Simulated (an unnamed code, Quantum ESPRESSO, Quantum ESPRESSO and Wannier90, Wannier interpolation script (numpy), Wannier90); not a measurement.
**free-standing square Co monolayer, spacing 2.65 A: intrinsic Hall effects**

How large a transverse current does the Berry curvature of free-standing square Co monolayer, spacing 2.65 A drive, and how does it follow the filling?

Program: Quantum ESPRESSO and Wannier90. Level of theory: PBE, plane waves, spinors with spin–orbit coupling; Wannier interpolation. Results are calculated unless marked as measured.

This is a report of a sequence of runs, with most program output left out.

**1. The starting structure**

The cell holds 1 atom: 1 Co. Its edges and angles: a = 2.650 Å, b = 2.650 Å, c = 14.000 Å, α = 90.0°, β = 90.0°, γ = 90.0°. model lattice. Vacuum lies along c.

 

**2. Self-consistent run**

Without spin–orbit coupling the anomalous Hall conductivity of a collinear magnet vanishes, so the run uses two-component states. It also sets the energy scale for the windows of the Wannier step. With the coupling on, the direction of the moments lowers the symmetry and decides which components may be finite.

Starting order: parallel moments, majority spin along (0.00, 0.00, 1.00).

Input file scf.in:

```
&control
  calculation = 'scf', prefix = 'w', outdir = './tmp', pseudo_dir = './pseudo'
/
&system
  ibrav = 0, nat = 1, ntyp = 1
  ecutwfc = 82
  occupations = 'smearing', smearing = 'fd', degauss = 0.003675
  nbnd = 29
  noncolin = .true., lspinorb = .true.
  starting_magnetization(1) = 0.176, angle1(1) = 0.0000, angle2(1) = 0.0000
/
&electrons
  conv_thr = 1e-09, mixing_beta = 0.4, mixing_mode = 'plain', electron_maxstep = 100
/
CELL_PARAMETERS angstrom
 2.65000000 0.00000000 0.00000000
 0.00000000 2.65000000 0.00000000
 0.00000000 0.00000000 14.00000000
ATOMIC_SPECIES
 Co 1.0 Co.upf
ATOMIC_POSITIONS crystal
 Co 0.00000000 0.00000000 0.50000000
K_POINTS automatic
 8 8 1 0 0 0
```

Started as:

```
$ OMP_NUM_THREADS=1 mpirun -n 2 pw.x -nk 2 -in scf.in > scf.out
```

The job ended after 61 s (2 MPI ranks of Arm Neoverse V2, shared host).

This step gave:

| Quantity | Value |
| --- | --- |
| Fermi energy | -1.797 eV |
| magnetization | 0, 0, 2.15 μB |
| absolute magnetization | 2.31 μB |

Spin moment in the sphere by atom:

```tsv
atom	x (μB)	y (μB)	z (μB)	size
Co1	0.00	0.00	2.19	2.19
```

The run ends ferromagnetic, in the typed pattern.

**3. Reference path**

A path that lies mostly off the mesh serves as the test of the interpolation.

Input file bands.in:

```
&control
  calculation = 'bands', prefix = 'w', outdir = './tmp', pseudo_dir = './pseudo', verbosity = 'low'
/
&system
  ibrav = 0, nat = 1, ntyp = 1
  ecutwfc = 82
  occupations = 'smearing', smearing = 'fd', degauss = 0.003675
  nbnd = 29
  noncolin = .true., lspinorb = .true.
  starting_magnetization(1) = 0.176, angle1(1) = 0.0000, angle2(1) = 0.0000
/
&electrons
  conv_thr = 1e-09, mixing_beta = 0.4, mixing_mode = 'plain', electron_maxstep = 100, diago_full_acc = .true.
/
CELL_PARAMETERS angstrom
 2.65000000 0.00000000 0.00000000
 0.00000000 2.65000000 0.00000000
 0.00000000 0.00000000 14.00000000
ATOMIC_SPECIES
 Co 1.0 Co.upf
ATOMIC_POSITIONS crystal
 Co 0.00000000 0.00000000 0.50000000
K_POINTS crystal_b
4
 0.00000000 0.00000000 0.00000000 10
 0.00000000 0.50000000 0.00000000 10
 0.50000000 0.50000000 0.00000000 10
 0.00000000 0.00000000 0.00000000 10
```

Started as:

```
$ OMP_NUM_THREADS=1 mpirun -n 2 pw.x -nk 2 -in bands.in > bands.out
```

The job ended after 65 s (2 MPI ranks).

**4. States on the Wannier mesh**

This interface needs every point of a uniform mesh, without symmetry, and many empty states for the outer window.

Input file nscf.in:

```
&control
  calculation = 'nscf', prefix = 'w', outdir = './tmp', pseudo_dir = './pseudo', verbosity = 'low'
/
&system
  ibrav = 0, nat = 1, ntyp = 1
  ecutwfc = 82
  occupations = 'smearing', smearing = 'fd', degauss = 0.003675
  nbnd = 89
  noncolin = .true., lspinorb = .true.
  starting_magnetization(1) = 0.176, angle1(1) = 0.0000, angle2(1) = 0.0000
  nosym = .true., noinv = .true.
/
&electrons
  conv_thr = 1e-09, mixing_beta = 0.4, mixing_mode = 'plain', electron_maxstep = 100, diago_full_acc = .true.
/
CELL_PARAMETERS angstrom
 2.65000000 0.00000000 0.00000000
 0.00000000 2.65000000 0.00000000
 0.00000000 0.00000000 14.00000000
ATOMIC_SPECIES
 Co 1.0 Co.upf
ATOMIC_POSITIONS crystal
 Co 0.00000000 0.00000000 0.50000000
K_POINTS crystal
25
 0.0000000000 0.0000000000 0.0000000000 0.04000000
 0.0000000000 0.2000000000 0.0000000000 0.04000000
 0.0000000000 0.4000000000 0.0000000000 0.04000000
 ... (the rest of the uniform mesh)
```

Started as:

```
$ OMP_NUM_THREADS=1 mpirun -n 2 pw.x -nk 2 -in nscf.in > nscf.out
```

Elapsed: 4.2 min, on 2 MPI ranks.

**5. Overlaps, projections and spin matrices**

Overlaps between neighbouring points give spreads and the position operator; the spin matrices serve the spin current.

Input file pw2wan.in:

```
&inputpp
  outdir = './tmp', prefix = 'w', seedname = 'w'
  write_mmn = .true., write_amn = .true., write_spn = .true., spn_formatted = .true.
/
```

Started as:

```
$ OMP_NUM_THREADS=1 mpirun -n 2 pw2wannier90.x -in pw2wan.in > pw2wannier90.out
```

Wall time 35 s (2 MPI ranks); 71 s of CPU time.

**6. A changed input**

This run tests a mistake that is easy to make.

Input file w.win:

```
num_wann = 16
num_bands = 81
exclude_bands = 1-8
dis_win_max = 25.93
dis_froz_max = 1.2
dis_num_iter = 100
dis_conv_tol = 1e-7
dis_mix_ratio = 0.8
num_iter = 0
conv_tol = 1e-6
conv_window = 4
num_print_cycles = 50
guiding_centres = true
spinors = true
spn_formatted = true
write_u_matrices = true
begin projections
f=0.000000,0.000000,0.500000:s;p;d
end projections
begin unit_cell_cart
ang
 2.65000000 0.00000000 0.00000000
 0.00000000 2.65000000 0.00000000
 0.00000000 0.00000000 14.00000000
end unit_cell_cart
begin atoms_frac
Co 0.00000000 0.00000000 0.50000000
end atoms_frac
mp_grid = 5 5 1
begin kpoints
 0.0000000000 0.0000000000 0.0000000000
 0.0000000000 0.2000000000 0.0000000000
 0.0000000000 0.4000000000 0.0000000000
 ... (the rest of the uniform mesh)
end kpoints
```

Started as:

```
$ OMP_NUM_THREADS=1 wannier90.x w > wannier90_bad.out
```

The input was rejected at the start.

The program's message: “w.amn has too many projections to be used without selecting a subset”

The fault put into the input: num_wann against the projections.

The number of functions must equal the number of projections that were written, unless a subset of them is selected.

**7. Wannier90**

The subspace is chosen for smoothness across the zone with the frozen states kept; with no localisation steps the functions are the projections of the trial orbitals on that subspace.

w.win: that of step 6 with these lines changed.

```diff
@@ -1,2 +1,2 @@
-num_wann = 16
+num_wann = 18
 num_bands = 81
```

Started as:

```
$ OMP_NUM_THREADS=1 mpirun -n 2 wannier90.x w > wannier90.out
```

Numbers from this step:

* gauge-invariant spread: 14.46 Å²
* diagonal spread: 4.55e-5 Å²
* off-diagonal spread: 8.982 Å²
* total spread: 23.44 Å²

**8. Check of the interpolation**

Before any sum the model is held against the path.

Input file w.win:

```
(the same file with)
geninterp = true
```

Started as:

```
$ OMP_NUM_THREADS=1 postw90.x w > geninterp.out
```

Wannier model against the run's bands. The electronic bands at the labelled points (eV, zero at the Fermi level; # counts the bands kept):

```tsv
point	#6	#7	#8	#9	#10	#11	#12	#13
Γ	-1.74	-1.68	-1.52	-0.32	0.24	0.32	0.89	1.01
halfway	-1.95	-1.73	-1.08	-0.65	-0.02	0.33	0.80	2.80
X	-1.60	-1.09	0.30	0.38	0.46	1.68	1.75	2.67
halfway	-0.89	-0.81	-0.36	-0.20	0.45	3.25	3.63	3.85
M	-0.76	-0.70	-0.61	0.57	1.17	6.55	6.60	6.67
halfway	-1.93	-1.16	-0.59	-0.59	-0.18	0.20	0.58	6.11
Γ	-1.74	-1.68	-1.52	-0.32	0.24	0.32	0.89	1.01
```

The same for DFT:

```tsv
point	#6	#7	#8	#9	#10	#11	#12	#13
Γ	-1.74	-1.68	-1.52	-0.32	0.24	0.32	0.89	1.01
X	-1.57	-1.11	0.31	0.38	0.46	1.07	1.16	2.73
M	-0.75	-0.70	-0.61	0.60	1.17	5.65	5.73	5.77
Γ	-1.74	-1.68	-1.52	-0.32	0.24	0.32	0.89	1.01
```

Read from the output:

```yaml
miss_along_the_path_near_the_fermi_energy_r_m_s: 0.07 eV
miss_along_the_path_near_the_fermi_energy_largest: 0.6075 eV
```

**9. Hall conductivity by postw90**

postw90 sums the same curvature point by point at zero temperature, here on a coarse mesh as a check of size and sign.

Input file w.win:

```
(the same file with)
berry = true
berry_task = ahc
berry_kmesh = 60 60 1
berry_curv_adpt_kmesh = 3
berry_curv_adpt_kmesh_thresh = 50
fermi_energy_min = -2.7971
fermi_energy_max = -0.7971
fermi_energy_step = 0.1
```

Started as:

```
$ OMP_NUM_THREADS=1 mpirun -n 2 postw90.x w > ahc.out
```

T = 0 K, mesh [60, 60, 1]. Anomalous Hall conductivity, xy against shift of the Fermi energy, zero at the Fermi energy typed for the model:

```tsv
shift of the Fermi energy (eV)	anomalous Hall conductivity, xy (e²/h)
-1.000	-0.322
-0.900	-0.351
-0.800	-0.619
-0.700	-1.31
-0.600	-2.63
-0.500	-0.933
-0.400	-0.33
-0.300	0.022
-0.200	0.03
-0.100	0.081
0.000	0.189
0.100	0.34
0.200	0.575
0.300	-0.544
0.400	0.402
0.500	1.74
0.600	0.45
0.700	0.313
0.800	0.186
0.900	0.148
1.000	0.129
```

The scan is centred on the Fermi energy typed for the model. At zero temperature and on this coarse mesh it is a rough check.

**10. Berry-phase sums**

Now the model is summed over the zone. Several meshes show the convergence; the finer ones use the symmetry of the state to skip equivalent points.

A script takes Wannier90's subspace and gauge as they are, with no iterations of its own, and reads the exact spin matrices. Pairs of states closer than 0.02 eV are damped in the spin and orbital sums (the key broadening serves the optics alone). Meshes are rounded to multiples of the Wannier mesh, and the results are averaged over the point group, which imposes its zeros and equalities. The cell holds 14.0 Å along the normal, vacuum included. Logs give S/cm of that cell; tables and results give the sheet's conductance, and components with a current or field along the normal have no meaning. The axis is that of the majority spin, which the programs print as a positive magnetization.

Input file berry.in:

```
seed = w
model = wannier90
reduce_mesh = true
fermi_energy = -1.79713
temperature = 300
threads = 2
electrons = 9
moments = 0.000 0.000 2.190
meshes = 60 60 1  130 130 1  200 200 1
outer_window = -6.66 25.93
frozen_window = -6.66 1.2
broadening = 0.2
plane = -0.5 -0.5 -0.0  1 0 0  0 1 0
plane_points = 61
node_window = 0.2
node_mesh = 14
```

Started as:

```
$ python berry.py berry.in
```

Run time: 4.7 s. Hardware: 2 threads; peak memory 0.13 GiB.

The model misses the run's bands near the Fermi energy by more than 50 meV r.m.s. or 400 meV, so its sums are not taken as properties.

Numbers from this step:

```yaml
least_singular_value_of_the_projections: 0.3074
miss_along_the_path_near_the_fermi_energy_r_m_s: 0.07 eV
miss_along_the_path_near_the_fermi_energy_largest: 0.6075 eV
```

**11. Summary of results**

- Hall conductivities: none obtained

**Reading.** No Hall value is taken from this chain: the model missed its limits, as told above.

[Logs and program files are shortened in this print: banners, set-up blocks, solver, clock and traceback lines can be left out without a mark of their own.]

[Logs are printed without paths, hosts, clocks, repeated set-up lines and the standing remarks that a program may print on its own settings, such as how far it seeks lower states.]

[Hosts, paths, dates, database ids (printed as entryN), source tags and the programs' standing remarks are cut or masked in the printed files.]

[Where a cell is said to come from a database of computed structures, the database is the Materials Project.]

[Lattice constants of own cells that a recipe calls measured were typed without a cited source.]

[This study's Quantum ESPRESSO runs used version 7.5.]
